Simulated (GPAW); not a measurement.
# Mo2COS MXene monolayer in an electric field

Aim: the dipole that a field along the normal induces in Mo2COS MXene monolayer.

Program: GPAW 26.7.0. Level of theory: GPAW, PAW setups; layer in a repeated cell with vacuum, relaxation of atoms and in-plane cell, in the first sound run; inputs show where later runs differ. Results are calculated unless marked as measured.

## (1) Starting point

The cell holds 5 atoms: 1 S, 2 Mo, 1 C and 1 O. Cell: a = 3.025 Å, b = 3.025 Å, c = 19.151 Å, α = 90.0°, β = 90.0°, γ = 120.0°. Vacuum lies along c.

## (2) Relaxing the atoms

Forces are removed first; all later runs use this geometry.

Contents of run.py:

```python
import json
import numpy as np
from ase import Atoms
from ase.filters import FrechetCellFilter
from ase.optimize import BFGS
from gpaw import GPAW, PW

slab = Atoms(
    ['S', 'Mo', 'C', 'Mo', 'O'],
    positions=[
        [-0.00000, 1.74633, 7.00000],
        [1.51237, 0.87317, 8.69836],
        [0.00000, 0.00000, 9.89184],
        [-0.00000, 1.74633, 11.08532],
        [1.51237, 0.87317, 12.15136]],
    cell=[[3.02474, 0.0, 0.0], [-1.51237, 2.6195, 0.0], [0.0, 0.0, 19.1514]],
    pbc=[True, True, True])

slab.calc = GPAW(mode=PW(600), xc='PBE', kpts={'size': (12, 12, 1), 'gamma': True},
                 occupations={'name': 'fermi-dirac', 'width': 0.05}, nbands='160%',
                 convergence={'density': 1e-05}, maxiter=200,
                 symmetry={'tolerance': 1e-3}, txt='slab.txt')
result = {}
# The in-plane cell is free; stress needs a cell that repeats along all three vectors
path = []
opt = BFGS(FrechetCellFilter(slab, mask=[1, 1, 0, 0, 0, 1]), maxstep=0.2)
opt.attach(lambda: path.append((slab.get_potential_energy(), slab.positions.tolist(), slab.get_forces().tolist())))
result['relaxed'] = bool(opt.run(fmax=0.02, steps=45))
result['path'] = path
result['cell'] = slab.cell.tolist()
print('in-plane lattice', slab.cell.cellpar().round(4)[[0, 1, 5]])
energy = slab.get_potential_energy()
fermi = slab.calc.get_fermi_level()
v = slab.calc.get_electrostatic_potential().mean((0, 1)) - fermi
n = slab.calc.get_pseudo_density().mean((0, 1))
L = slab.cell[2, 2]
z = np.arange(len(v)) * L / len(v)
low, high = slab.positions[:, 2].min(), slab.positions[:, 2].max()
below, above = np.interp([low - 4.8, high + 4.8], z, v)
slopes = [np.interp(x, z, np.gradient(v, z)) for x in (low - 4.8, high + 4.8)]
eps = np.array([[slab.calc.get_eigenvalues(k, s) for k in range(len(slab.calc.get_ibz_k_points()))]
                for s in range(slab.calc.get_number_of_spins())]) - fermi
top, bottom = eps[eps < 0].max(), eps[eps > 0].min()
dipole = slab.get_dipole_moment()[2]
print(f'energy {energy:.4f} eV, Fermi level {fermi:.4f} eV, dipole {dipole:.5f} e A')
print(f'potential 4.8 A off the faces, from the Fermi level: lower {below:.4f} eV, upper {above:.4f} eV')
print(f'slope of the potential there: lower {slopes[0]:.5f}, upper {slopes[1]:.5f} eV/A')
print(f'nearest levels on the mesh: {top:.4f} and {bottom:.4f} eV')
print('magnetic moment', round(slab.get_magnetic_moment(), 3))
result.update(energy=energy, fermi=fermi, dipole=dipole, below=below, above=above, slopes=slopes, edges=[top, bottom],
              z=z.tolist(), v=v.tolist(), n=n.tolist(), positions=slab.positions.tolist(),
              forces=slab.get_forces(apply_constraint=False).tolist(), moments=slab.get_magnetic_moments().tolist())
json.dump(result, open('result.json', 'w'))
```

Started as:

```sh
$ OMP_NUM_THREADS=1 OPENBLAS_NUM_THREADS=1 python run.py
```

The log of the run:

```text
Step          Energy          fmax
BFGS:    0      -43.758899        1.093458
BFGS:    1      -43.816192        0.932708
BFGS:    2      -43.917879        0.612556
BFGS:    3      -43.935910        0.696827
BFGS:    4      -43.998836        0.664720
BFGS:    5      -44.030187        0.503631
BFGS:    6      -44.056874        0.497676
BFGS:    7      -44.067543        0.412666
BFGS:    8      -44.071182        0.155340
BFGS:    9      -44.070918        0.042807
BFGS:   10      -44.070984        0.025065
BFGS:   11      -44.071058        0.009659
in-plane lattice [  3.15   3.15 120.  ]
energy -44.0607 eV, Fermi level 0.5157 eV, dipole -0.06880 e A
potential 4.8 A off the faces, from the Fermi level: lower 5.5487 eV, upper 5.8953 eV
slope of the potential there: lower -0.07569, upper -0.07529 eV/A
nearest levels on the mesh: -0.0129 and 0.0518 eV
magnetic moment 0.0
```

Wall time 9.6 min (1 thread of AMD EPYC 7R13 (Zen 3), shared host); peak memory 0.42 GiB.

This run has no spin polarisation, although Mo can carry a moment.

This step gave:

* dipole along the normal: -0.06880 e·Å
* levels nearest the Fermi level on the mesh: -0.01293, 0.05180 eV from the Fermi level

The electrostatic potential energy of an electron (without an applied field's), less the Fermi level, planar mean oscillates, so the rows of the table below give means over windows of 0.5 Å about each position, cut where the curve ends. Its maxima inside the range that stand out by 2 % of the span (Å: eV): 7.87: -5.16, 9.49: -11.0, 10.26: -11.3, 11.71: -9.51. Its minima: 7.10: -19.5, 8.81: -23.9, 9.92: -14.1, 10.94: -24.1, 11.97: -10.9.

Electrostatic potential energy of an electron (without an applied field's), less the Fermi level, planar mean against z; means over each step:

| z (Å) | electrostatic potential energy of an electron (without an applied field's), less the Fermi level, planar mean (eV) |
| --- | --- |
| 0.0 | 5.71 |
| 0.5 | 5.69 |
| 1.0 | 5.65 |
| 1.5 | 5.61 |
| 2.0 | 5.57 |
| 2.5 | 5.53 |
| 3.0 | 5.50 |
| 3.5 | 5.46 |
| 4.0 | 5.42 |
| 4.5 | 5.37 |
| 5.0 | 5.27 |
| 5.5 | 4.96 |
| 6.0 | 3.55 |
| 6.5 | -2.67 |
| 7.0 | -16.3 |
| 7.5 | -10.6 |
| 8.0 | -7.00 |
| 8.5 | -18.6 |
| 9.0 | -20.3 |
| 9.5 | -12.1 |
| 10.0 | -13.0 |
| 10.5 | -15.1 |
| 11.0 | -22.7 |
| 11.5 | -13.3 |
| 12.0 | -9.73 |
| 12.5 | -0.0229 |
| 13.0 | 5.20 |
| 13.5 | 5.99 |
| 14.0 | 6.08 |
| 14.5 | 6.07 |
| 15.0 | 6.04 |
| 15.5 | 6.00 |
| 16.0 | 5.96 |
| 16.5 | 5.92 |
| 17.0 | 5.89 |
| 17.5 | 5.85 |
| 18.0 | 5.81 |
| 18.5 | 5.77 |
| 19.0 | 5.74 |

The pseudo valence density, planar mean by z:

| z (Å) | pseudo valence density, planar mean (e/Å³) |
| --- | --- |
| 0.00 | 0 |
| 0.51 | 0 |
| 1.03 | 0 |
| 1.54 | 0 |
| 2.05 | 0 |
| 2.56 | 1.7e-6 |
| 3.08 | 8.8e-6 |
| 3.59 | 4.2e-5 |
| 4.10 | 2.1e-4 |
| 4.62 | 0.00104 |
| 5.13 | 0.00531 |
| 5.64 | 0.0279 |
| 6.16 | 0.136 |
| 6.67 | 0.392 |
| 7.18 | 0.416 |
| 7.69 | 0.469 |
| 8.21 | 0.574 |
| 8.72 | 1.63 |
| 9.23 | 0.856 |
| 9.75 | 0.637 |
| 10.26 | 0.670 |
| 10.77 | 1.38 |
| 11.29 | 1.15 |
| 11.80 | 0.800 |
| 12.31 | 0.680 |
| 12.82 | 0.128 |
| 13.34 | 0.0180 |
| 13.85 | 0.00276 |
| 14.36 | 4.6e-4 |
| 14.88 | 8.1e-5 |
| 15.39 | 1.5e-5 |
| 15.90 | 3.3e-6 |
| 16.42 | 0 |
| 16.93 | 0 |
| 17.44 | 0 |
| 17.95 | 0 |
| 18.47 | 0 |
| 18.98 | 0 |

The relaxation lowered the energy of the cell by 0.319 eV (energies extrapolated to zero smearing; the optimiser's log prints free energies). The largest force left on a free atom is 0.0097 eV/Å.

## (3) Plane waves, PBE

The work function is the vacuum plateau of the electrostatic potential less the Fermi level; a dipole layer lets the two faces have plateaus of their own.

This step: GPAW, PAW setups; slab in vacuum (GPAW 26.7.0).

The cell differs from the one that the last finished run ended in (c 19.151 → 18.965 Å).

Changes to run.py since step 2:

```diff
@@ -3,4 +3,2 @@
 from ase import Atoms
-from ase.filters import FrechetCellFilter
-from ase.optimize import BFGS
 from gpaw import GPAW, PW
@@ -10,23 +8,16 @@
     positions=[
-        [-0.00000, 1.74633, 7.00000],
-        [1.51237, 0.87317, 8.69836],
-        [0.00000, 0.00000, 9.89184],
-        [-0.00000, 1.74633, 11.08532],
-        [1.51237, 0.87317, 12.15136]],
-    cell=[[3.02474, 0.0, 0.0], [-1.51237, 2.6195, 0.0], [0.0, 0.0, 19.1514]],
-    pbc=[True, True, True])
+        [-0.00000, 1.81864, 7.00000],
+        [1.57499, 0.90932, 8.66557],
+        [-0.00000, -0.00000, 9.77657],
+        [-0.00000, 1.81864, 10.87416],
+        [1.57499, 0.90932, 11.96451]],
+    cell=[[3.14998, 0.0, 0.0], [-1.57499, 2.72796, 0.0], [0.0, 0.0, 18.9645]],
+    pbc=[True, True, False])
 
-slab.calc = GPAW(mode=PW(600), xc='PBE', kpts={'size': (12, 12, 1), 'gamma': True},
+slab.calc = GPAW(mode=PW(500), xc='PBE', kpts={'size': (12, 12, 1), 'gamma': True},
                  occupations={'name': 'fermi-dirac', 'width': 0.05}, nbands='160%',
                  convergence={'density': 1e-05}, maxiter=200,
+                 poissonsolver={'dipolelayer': 'xy'},
                  symmetry={'tolerance': 1e-3}, txt='slab.txt')
 result = {}
-# The in-plane cell is free; stress needs a cell that repeats along all three vectors
-path = []
-opt = BFGS(FrechetCellFilter(slab, mask=[1, 1, 0, 0, 0, 1]), maxstep=0.2)
-opt.attach(lambda: path.append((slab.get_potential_energy(), slab.positions.tolist(), slab.get_forces().tolist())))
-result['relaxed'] = bool(opt.run(fmax=0.02, steps=45))
-result['path'] = path
-result['cell'] = slab.cell.tolist()
-print('in-plane lattice', slab.cell.cellpar().round(4)[[0, 1, 5]])
 energy = slab.get_potential_energy()
```

The log of the run:

```text
energy -43.7065 eV, Fermi level 0.5673 eV, dipole -0.04510 e A
potential 4.8 A off the faces, from the Fermi level: lower 5.2622 eV, upper 6.2162 eV
slope of the potential there: lower 0.00055, upper 0.00046 eV/A
nearest levels on the mesh: -0.0129 and 0.0516 eV
magnetic moment 0.0
```

It took 59 s on 1 thread; peak memory 0.25 GiB.

Numbers from this step:

| Quantity | Value |
| --- | --- |
| dipole along the normal | -0.04510 e·Å |
| levels nearest the Fermi level on the mesh | -0.01290, 0.05156 eV from the Fermi level |
| upper work function | 6.216 eV |
| lower work function | 5.262 eV |

The electrostatic potential energy of an electron (without an applied field's), less the Fermi level, planar mean oscillates, so the rows of the table below give means over windows of 0.5 Å about each position, cut where the curve ends. Its maxima inside the range that stand out by 2 % of the span (Å: eV): 7.74: -5.15, 9.39: -11.0, 10.16: -11.3, 11.61: -9.49. Its minima: 6.97: -19.3, 8.71: -23.9, 9.77: -14.1, 10.84: -24.1, 11.90: -11.0.

Electrostatic potential energy of an electron (without an applied field's), less the Fermi level, planar mean against z; means over each step:

z (Å), electrostatic potential energy of an electron (without an applied field's), less the Fermi level, planar mean (eV) and a bar from the least value:
```
      0.0        5.6 #############################
      0.5        5.3 #############################
      1.0        5.3 #############################
      1.5        5.3 #############################
      2.0        5.3 #############################
      2.5        5.3 #############################
      3.0        5.3 #############################
      3.5        5.3 #############################
      4.0        5.3 #############################
      4.5        5.2 #############################
      5.0        5.2 #############################
      5.5        4.8 ############################
      6.0        2.8 ##########################
      6.5       -5.4 #################
      7.0      -17.3 #####
      7.5       -8.3 ##############
      8.0       -8.7 ##############
      8.5      -20.9 #
      9.0      -18.0 ####
      9.5      -12.2 ##########
     10.0      -12.5 ##########
     10.5      -17.4 #####
     11.0      -21.8 
     11.5      -11.5 ###########
     12.0       -8.6 ##############
     12.5        1.9 #########################
     13.0        5.6 #############################
     13.5        6.1 ##############################
     14.0        6.2 ##############################
     14.5        6.2 ##############################
     15.0        6.2 ##############################
     15.5        6.2 ##############################
     16.0        6.2 ##############################
     16.5        6.2 ##############################
     17.0        6.2 ##############################
     17.5        6.2 ##############################
     18.0        6.2 ##############################
     18.5        6.2 ##############################
```

Table of pseudo valence density, planar mean by z:

| z (Å) | pseudo valence density, planar mean (e/Å³) |
| --- | --- |
| 3.5 | 4.8e-5 |
| 4.0 | 2.3e-4 |
| 4.5 | 0.00108 |
| 5.0 | 0.00515 |
| 5.5 | 0.0264 |
| 6.0 | 0.119 |
| 6.5 | 0.361 |
| 7.0 | 0.401 |
| 7.5 | 0.482 |
| 8.0 | 0.512 |
| 8.5 | 1.43 |
| 9.0 | 1.11 |
| 9.5 | 0.645 |
| 10.0 | 0.650 |
| 10.5 | 1.02 |
| 11.0 | 1.52 |
| 11.5 | 0.761 |
| 12.0 | 0.878 |
| 12.5 | 0.301 |
| 13.0 | 0.0443 |
| 13.5 | 0.00689 |
| 14.0 | 0.00115 |
| 14.5 | 2.0e-4 |
| 15.0 | 3.9e-5 |

The potential is flat to 5.5e-4 eV/Å where it is read, so the vacuum is wide enough.

## (4) In a field

A uniform field along the normal polarises the slab; the atoms stay fixed, so this is the electronic response alone.

Changes to run.py since step 3:

```diff
@@ -4,2 +4,3 @@
 from gpaw import GPAW, PW
+from gpaw.external import ConstantElectricField
 
@@ -20,2 +21,3 @@
                  poissonsolver={'dipolelayer': 'xy'},
+                 external=ConstantElectricField(-0.2, [0, 0, 1]),
                  symmetry={'tolerance': 1e-3}, txt='slab.txt')
```

The log of the run:

```text
energy -43.7218 eV, Fermi level 0.5981 eV, dipole -0.10694 e A
potential 4.8 A off the faces, from the Fermi level: lower 4.5665 eV, upper 6.8166 eV
slope of the potential there: lower 0.00057, upper 0.00046 eV/A
nearest levels on the mesh: -0.0121 and 0.0518 eV
magnetic moment 0.0
```

The job ended after 2.5 min (1 thread; peak memory 0.52 GiB).

This step gave:

```yaml
dipole_along_the_normal: -0.1069 e·Å
levels_nearest_the_fermi_level_on_the_mesh: -0.01212, 0.05183 eV from the Fermi level
potential_below_the_slab_the_applied_field_s_own_ramp_left_out: 4.567 eV from the Fermi level
potential_above_the_slab_the_applied_field_s_own_ramp_left_out: 6.817 eV from the Fermi level
```

The electrostatic potential energy of an electron (without an applied field's), less the Fermi level, planar mean oscillates, so the rows of the table below give means over windows of 0.5 Å about each position, cut where the curve ends. Its maxima inside the range that stand out by 2 % of the span (Å: eV): 7.74: -5.49, 9.39: -11.0, 10.16: -11.2, 11.61: -9.08, 18.48: 6.82. Its minima: 6.97: -19.8, 8.71: -24.1, 9.77: -14.1, 10.84: -23.8, 11.90: -10.6.

The electrostatic potential energy of an electron (without an applied field's), less the Fermi level, planar mean by z; means over each step:

| z (Å) | electrostatic potential energy of an electron (without an applied field's), less the Fermi level, planar mean (eV) |
| --- | --- |
| 0.0 | 5.28 |
| 0.5 | 4.64 |
| 1.0 | 4.57 |
| 1.5 | 4.57 |
| 2.0 | 4.57 |
| 2.5 | 4.57 |
| 3.0 | 4.57 |
| 3.5 | 4.57 |
| 4.0 | 4.56 |
| 4.5 | 4.55 |
| 5.0 | 4.47 |
| 5.5 | 4.08 |
| 6.0 | 2.15 |
| 6.5 | -6.01 |
| 7.0 | -17.7 |
| 7.5 | -8.65 |
| 8.0 | -8.98 |
| 8.5 | -21.1 |
| 9.0 | -18.1 |
| 9.5 | -12.2 |
| 10.0 | -12.4 |
| 10.5 | -17.2 |
| 11.0 | -21.5 |
| 11.5 | -11.1 |
| 12.0 | -8.11 |
| 12.5 | 2.48 |
| 13.0 | 6.13 |
| 13.5 | 6.70 |
| 14.0 | 6.79 |
| 14.5 | 6.81 |
| 15.0 | 6.81 |
| 15.5 | 6.82 |
| 16.0 | 6.82 |
| 16.5 | 6.82 |
| 17.0 | 6.82 |
| 17.5 | 6.82 |
| 18.0 | 6.82 |
| 18.5 | 6.72 |

Force by atom:

| atom | x (eV/Å) | y (eV/Å) | z (eV/Å) | size |
| --- | --- | --- | --- | --- |
| S1 | 0.0000 | 0.0000 | 0.0135 | 0.0135 |
| Mo2 | 0.0000 | 0.0000 | -0.0165 | 0.0165 |
| C3 | 0.0000 | 0.0000 | 0.0058 | 0.0058 |
| Mo4 | -0.0001 | 0.0000 | -0.0496 | 0.0496 |
| O5 | 0.0000 | 0.0000 | 0.0813 | 0.0813 |

The dipole is now -0.107 e Å, against -0.045 in the run without a field.

## (5) Field on

Changes to run.py since step 4:

```diff
@@ -21,3 +21,3 @@
                  poissonsolver={'dipolelayer': 'xy'},
-                 external=ConstantElectricField(-0.2, [0, 0, 1]),
+                 external=ConstantElectricField(-0.1, [0, 0, 1]),
                  symmetry={'tolerance': 1e-3}, txt='slab.txt')
```

The log of the run:

```text
energy -43.7126 eV, Fermi level 0.5830 eV, dipole -0.07619 e A
potential 4.8 A off the faces, from the Fermi level: lower 4.9136 eV, upper 6.5161 eV
slope of the potential there: lower 0.00057, upper 0.00045 eV/A
nearest levels on the mesh: -0.0125 and 0.0517 eV
magnetic moment 0.0
```

The job ended after 2.7 min (1 thread; peak memory 0.52 GiB).

This step gave:

```yaml
dipole_along_the_normal: -0.07619 e·Å
levels_nearest_the_fermi_level_on_the_mesh: -0.01249, 0.05171 eV from the Fermi level
potential_below_the_slab_the_applied_field_s_own_ramp_left_out: 4.914 eV from the Fermi level
potential_above_the_slab_the_applied_field_s_own_ramp_left_out: 6.516 eV from the Fermi level
```

The electrostatic potential energy of an electron (without an applied field's), less the Fermi level, planar mean oscillates, so the rows of the table below give means over windows of 0.5 Å about each position, cut where the curve ends. Its maxima inside the range that stand out by 2 % of the span (Å: eV): 7.74: -5.32, 9.39: -11.0, 10.16: -11.3, 11.61: -9.28. Its minima: 6.97: -19.6, 8.71: -24.0, 9.77: -14.1, 10.84: -24.0, 11.90: -10.8.

Table of electrostatic potential energy of an electron (without an applied field's), less the Fermi level, planar mean by z; means over each step:

| z (Å) | electrostatic potential energy of an electron (without an applied field's), less the Fermi level, planar mean (eV) |
| --- | --- |
| 0.0 | 5.42 |
| 0.5 | 4.96 |
| 1.0 | 4.91 |
| 1.5 | 4.91 |
| 2.0 | 4.91 |
| 2.5 | 4.91 |
| 3.0 | 4.91 |
| 3.5 | 4.91 |
| 4.0 | 4.91 |
| 4.5 | 4.89 |
| 5.0 | 4.81 |
| 5.5 | 4.42 |
| 6.0 | 2.47 |
| 6.5 | -5.73 |
| 7.0 | -17.5 |
| 7.5 | -8.45 |
| 8.0 | -8.84 |
| 8.5 | -21.0 |
| 9.0 | -18.1 |
| 9.5 | -12.2 |
| 10.0 | -12.5 |
| 10.5 | -17.3 |
| 11.0 | -21.6 |
| 11.5 | -11.3 |
| 12.0 | -8.34 |
| 12.5 | 2.21 |
| 13.0 | 5.84 |
| 13.5 | 6.40 |
| 14.0 | 6.49 |
| 14.5 | 6.51 |
| 15.0 | 6.51 |
| 15.5 | 6.51 |
| 16.0 | 6.52 |
| 16.5 | 6.52 |
| 17.0 | 6.52 |
| 17.5 | 6.52 |
| 18.0 | 6.52 |
| 18.5 | 6.45 |

Force by atom:

| atom | x (eV/Å) | y (eV/Å) | z (eV/Å) | size |
| --- | --- | --- | --- | --- |
| S1 | 0.0000 | 0.0000 | 0.0099 | 0.0099 |
| Mo2 | 0.0000 | 0.0000 | -0.0119 | 0.0119 |
| C3 | 0.0000 | 0.0000 | -0.0002 | 0.0002 |
| Mo4 | -0.0001 | 0.0000 | -0.0152 | 0.0152 |
| O5 | 0.0000 | 0.0000 | 0.0519 | 0.0519 |

The dipole is now -0.0762 e Å, against -0.045 in the run without a field.

## (6) Field on

Changes to run.py since step 5:

```diff
@@ -21,3 +21,3 @@
                  poissonsolver={'dipolelayer': 'xy'},
-                 external=ConstantElectricField(-0.1, [0, 0, 1]),
+                 external=ConstantElectricField(-0.05, [0, 0, 1]),
                  symmetry={'tolerance': 1e-3}, txt='slab.txt')
```

The log of the run:

```text
energy -43.7092 eV, Fermi level 0.5753 eV, dipole -0.06080 e A
potential 4.8 A off the faces, from the Fermi level: lower 5.0877 eV, upper 6.3660 eV
slope of the potential there: lower 0.00056, upper 0.00045 eV/A
nearest levels on the mesh: -0.0127 and 0.0516 eV
magnetic moment 0.0
```

Wall time 2.8 min (1 thread); peak memory 0.52 GiB.

## (7) In a field

Changes to run.py since step 6:

```diff
@@ -21,3 +21,3 @@
                  poissonsolver={'dipolelayer': 'xy'},
-                 external=ConstantElectricField(-0.05, [0, 0, 1]),
+                 external=ConstantElectricField(0.05, [0, 0, 1]),
                  symmetry={'tolerance': 1e-3}, txt='slab.txt')
```

The log of the run:

```text
energy -43.7046 eV, Fermi level 0.5594 eV, dipole -0.03000 e A
potential 4.8 A off the faces, from the Fermi level: lower 5.4367 eV, upper 6.0664 eV
slope of the potential there: lower 0.00055, upper 0.00045 eV/A
nearest levels on the mesh: -0.0131 and 0.0515 eV
magnetic moment 0.0
```

Elapsed: 2.8 min, on 1 thread; peak memory 0.51 GiB.

The electrostatic potential energy of an electron (without an applied field's), less the Fermi level, planar mean oscillates, so the rows of the table below give means over windows of 0.5 Å about each position, cut where the curve ends. Its maxima inside the range that stand out by 2 % of the span (Å: eV): 7.74: -5.06, 9.39: -11.0, 10.16: -11.4, 11.61: -9.59. Its minima: 6.97: -19.2, 8.71: -23.9, 9.77: -14.2, 10.84: -24.2, 11.90: -11.1.

The electrostatic potential energy of an electron (without an applied field's), less the Fermi level, planar mean by z; means over each step:

| z (Å) | electrostatic potential energy of an electron (without an applied field's), less the Fermi level, planar mean (eV) |
| --- | --- |
| 0.0 | 5.64 |
| 0.5 | 5.46 |
| 1.0 | 5.44 |
| 1.5 | 5.44 |
| 2.0 | 5.44 |
| 2.5 | 5.44 |
| 3.0 | 5.44 |
| 3.5 | 5.44 |
| 4.0 | 5.43 |
| 4.5 | 5.41 |
| 5.0 | 5.33 |
| 5.5 | 4.92 |
| 6.0 | 2.95 |
| 6.5 | -5.30 |
| 7.0 | -17.1 |
| 7.5 | -8.16 |
| 8.0 | -8.62 |
| 8.5 | -20.9 |
| 9.0 | -18.0 |
| 9.5 | -12.2 |
| 10.0 | -12.6 |
| 10.5 | -17.5 |
| 11.0 | -21.8 |
| 11.5 | -11.6 |
| 12.0 | -8.70 |
| 12.5 | 1.80 |
| 13.0 | 5.41 |
| 13.5 | 5.96 |
| 14.0 | 6.05 |
| 14.5 | 6.06 |
| 15.0 | 6.06 |
| 15.5 | 6.07 |
| 16.0 | 6.07 |
| 16.5 | 6.07 |
| 17.0 | 6.07 |
| 17.5 | 6.07 |
| 18.0 | 6.07 |
| 18.5 | 6.04 |

(Continued in part 2 of 2.)

[Logs are printed without paths, hosts, clocks, repeated set-up lines and the standing remarks that a program may print on its own settings, such as how far it seeks lower states.]

[Hosts, paths, dates, database ids (printed as entryN), source tags and the programs' standing remarks are cut or masked in the printed files.]
